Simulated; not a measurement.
# What other settings do to the phonons of SnGe2 (model cell, started as cuprite), part 2 of 2

Wanted: the effect of changed and faulty phonon settings on SnGe2 (model cell, started as cuprite).

DFT PBEsol, scalar-relativistic, plane waves, PAW.

So far, highest frequency on the path or at a solved wavevector (cm⁻¹): step 3 (the dispersion) 259.

The structure was built from a prototype and need not be the compound's stable phase.

### Step 4. Test: a path without a q mesh

The change under test: a path without a q mesh. Against the base run the input also has a cap on SCF iterations.

Contents of input.yaml:

```yaml
crystal:
  lattice:
    - [5.9457589544, 0.0, 0.0]
    - [0.0, 5.9457589544, 0.0]
    - [0.0, 0.0, 5.9457589544]
  atoms:
    - { symbol: Sn, position: [0.0, 0.0, 0.0] }
    - { symbol: Sn, position: [0.5, 0.5, 0.5] }
    - { symbol: Ge, position: [0.25, 0.25, 0.25] }
    - { symbol: Ge, position: [0.75, 0.75, 0.25] }
    - { symbol: Ge, position: [0.75, 0.25, 0.75] }
    - { symbol: Ge, position: [0.25, 0.75, 0.75] }
kpoints:
  mp_grid: { grid: [6, 6, 6] }
hamiltonian:
  xc: pbesol
scf:
  occupations: { method: methfessel_paxton, width: 0.2 }
  max_iter: 100
output:
  eigenvalues: true
phonons:
  method: dfpt
  qpath: { path: [[0, 0, 0], [0.5, 0, 0]], npoints: 10 }
```

On the command line:

```bash
$ dft run input.yaml --threads 8 --pin off --max-ram 14336MiB --backend cpu --events-out ev --progress --plain --runs-dir out
```

Numbers of over 12 decimals in the logs are rounded to 6 here.

What it wrote:

```text
Error: invalid value for `phonons.qpath`: set with method: dfpt but no qmesh — the dispersion is interpolated from the force constants that qmesh's solves give; without qmesh the run has at most the zone centre's force constants, and it interpolates nothing from them; set qmesh ([4, 4, 4], say), the mesh of wave vectors that is solved, alongside qpath
```

Elapsed: 0.03 s, on 8 threads of Arm Neoverse N1, shared host; peak memory 0.031 GiB.

The program refused the input before any cycle.

The program's message: “Error: invalid value for `phonons.qpath`: set with method: dfpt but no qmesh — the dispersion is interpolated from the force constants that qmesh's solves give; without qmesh the run has at most the z …”

The fault put into the input: a path without a q mesh.

### Step 5. Test: a typed displacement of 0.01 Å

The change under test: a typed displacement of 0.01 Å. A short step drowns in force noise and a long one picks up anharmonic terms. Against the base run the input also has finite displacements, to which this key belongs, in place of linear response, in the unit cell.

input.yaml, as its differences from that of step 4:

```diff
@@ -18,3 +18,2 @@
   occupations: { method: methfessel_paxton, width: 0.2 }
-  max_iter: 100
 output:
@@ -22,3 +21,4 @@
 phonons:
-  method: dfpt
-  qpath: { path: [[0, 0, 0], [0.5, 0, 0]], npoints: 10 }
+  method: fd
+  supercell: [1, 1, 1]
+  amplitude: 0.01
```

What it wrote:

```text
[...]
Crystal: 6 atoms, lattice volume = 210.195 Å³
Basis set: ecut = 420 eV, 4067 PW (Γ), exchange–correlation on 80×80×80 points (8 copies of the dense FFT grid, shifted against one another)
Bands: 51, of which v1, the nominal top of the filled ones, is band 42 counted from 1 (41 counted from 0)
Symmetry: 48 space group operations
k-points: 20 of 216
[...]
SCF iter   1: F=—  HF=-28906.552960 eV  |F-HF|=—  |Δ(HF+E_count)|=         —  Δρ=2.15e-3  dr2=1.19e-2  ethr=1.77e-3  ⟨swp⟩=7.0  Hψ=3887  notcnv=0
[...]
SCF iter   8: F=-28906.547016 eV  HF=-28906.547016 eV  |F-HF|=1.09e-10  |Δ(HF+E_count)|=  9.20e-10  S|Δr|=    0.00e0  Δρ=2.38e-7  dr2=9.00e-11  ethr=1.19e-12  ⟨swp⟩=10.8  Hψ=4302  notcnv=0
SCF 1 converged in 8 iterations: F = -28906.547016 eV  dr2 = 9.00e-11
[...]
Symmetry: 4 space group operations
k-points: 52 of 216 (time reversal used)
[...]
SCF iter   7: F=-28906.546696 eV  HF=-28906.546696 eV  |F-HF|=2.91e-11  |Δ(HF+E_count)|=  3.64e-12  S|Δr|=    0.00e0  Δρ=1.23e-7  dr2=6.01e-11  ethr=1.00e-12  ⟨swp⟩=5.0  Hψ=9593  notcnv=0
SCF 2 converged in 7 iterations: F = -28906.546696 eV  dr2 = 6.01e-11
[...]
Symmetry: 2 space group operations
k-points: 68 of 216 (time reversal used)
[...]
SCF iter   7: F=-28906.546886 eV  HF=-28906.546886 eV  |F-HF|=7.28e-12  |Δ(HF+E_count)|=  2.55e-11  S|Δr|=    0.00e0  Δρ=1.34e-7  dr2=5.33e-11  ethr=1.00e-12  ⟨swp⟩=5.0  Hψ=11305  notcnv=0
SCF 3 converged in 7 iterations: F = -28906.546886 eV  dr2 = 5.33e-11
[...]
SCF converged after 8 iterations
[...]
Free energy (F): -28906.547016 eV
[...]
Internal energy: -28906.544917 eV  (E = F + TS)
E sigma→0 (E₀):  -28906.546491 eV
Entropy (-TS):   -0.002099 eV (-0.350 meV/atom)
Fermi energy:    4.936868 eV
[...]
--- Band table (eV; the first three rows and the last of 20) ---
  k-point 0: bands = [... 38 lower, 2.4383, 3.2932, 3.2932, 5.6363, 5.6363, 5.6363, 6.4839, 6.4839, ... 5 higher]
  k-point 1: bands = [... 38 lower, 3.3925, 3.4329, 3.5007, 5.3488, 5.3572, 5.3572, 6.3427, 6.3427, ... 5 higher]
  k-point 2: bands = [... 38 lower, 3.6855, 3.8140, 4.4033, 4.7513, 5.1921, 5.1921, 5.8842, 5.9150, ... 5 higher]
  k-point 19: bands = [... 38 lower, 2.9882, 4.7665, 4.7665, 4.7665, 6.4317, 6.4317, 6.6838, 6.6838, ... 5 higher]
--- Phonons: 2 displaced members + reference (amplitude 0.01 Å, Σ member SCF iterations 14) ---
  symmetry images taken by strict's conditions (phonons.symmetry_images: auto; settled by no image being taken that strict refuses)
  ASR residual: 3.813e-4 → 0.000e0 eV/Å²; symmetrization residual: 5.584e-5 eV/Å²
  largest component of a force at the reference: 3.6e-29 eV/Å
  ASR residual per site (eV/Å²): 3.81e-4 3.81e-4 3.44e-5 3.44e-5 3.44e-5 3.44e-5
[...]
```

Elapsed: 28 s, on 8 threads; peak memory 1 GiB.

Numbers from this step:

| Property | Result |
| --- | --- |
| sum-rule residual before enforcement | 3.81e-4 eV/Å² |

Patterns of degenerate modes are one choice out of their space. Modes at Γ, with each element's share of the kinetic energy (negative means imaginary):

```tsv
mode	frequency (cm⁻¹)	symmetry	Sn %	Ge %
1	-111.8	T2u	0	100
2	-111.8	T2u	0	100
3	-111.8	T2u	0	100
4	-111.5	Eu	0	100
5	-111.5	Eu	0	100
6	-89.1	T1u	29	71
7	-89.1	T1u	29	71
8	-89.1	T1u	29	71
9	0.0	acoustic	45	55
10	0.0	acoustic	45	55
11	0.0	acoustic	45	55
12	121.0	T2g	100	0
13	121.0	T2g	100	0
14	121.0	T2g	100	0
15	217.0	A2u	0	100
16	258.1	T1u	26	74
17	258.1	T1u	26	74
18	258.1	T1u	26	74
```

With finite displacements and a typed displacement of 0.01 Å in place of linear response, the modes at Γ move by less than 0.1 cm⁻¹.

### Step 6. Outcome

* highest optical mode at the zone centre (no LO-TO term), base: 258 cm⁻¹
* lowest optical zone-centre mode, base: -112 cm⁻¹
* highest optical mode at the zone centre (no LO-TO term), a typed displacement of 0.01 Å: 258 cm⁻¹
* lowest optical zone-centre mode, a typed displacement of 0.01 Å: -112 cm⁻¹

**Reading.** With a path without a q mesh the run was refused at the start: a path without a q mesh. With finite displacements and a typed displacement of 0.01 Å in place of linear response, the modes at Γ move by less than 0.1 cm⁻¹. The base run itself has imaginary modes: it ran to its end, but the structure is not a minimum. With no gap, or one that is small against the smearing, the frequencies hang on the k mesh and the smearing, most of all near Kohn anomalies. Spin-orbit coupling is left out, which can matter for the heavy elements here. The starting cell was built on a prototype and not taken from a measurement, so the phase need not exist. These are harmonic frequencies at zero temperature: anharmonic shifts, linewidths and thermal expansion are left out.

[Logs are printed without paths, hosts, clocks, repeated set-up lines and the standing remarks that a program may print on its own settings, such as how far it seeks lower states.]

[Hosts, paths, dates, database ids (printed as entryN), source tags and the programs' standing remarks are cut or masked in the printed files.]
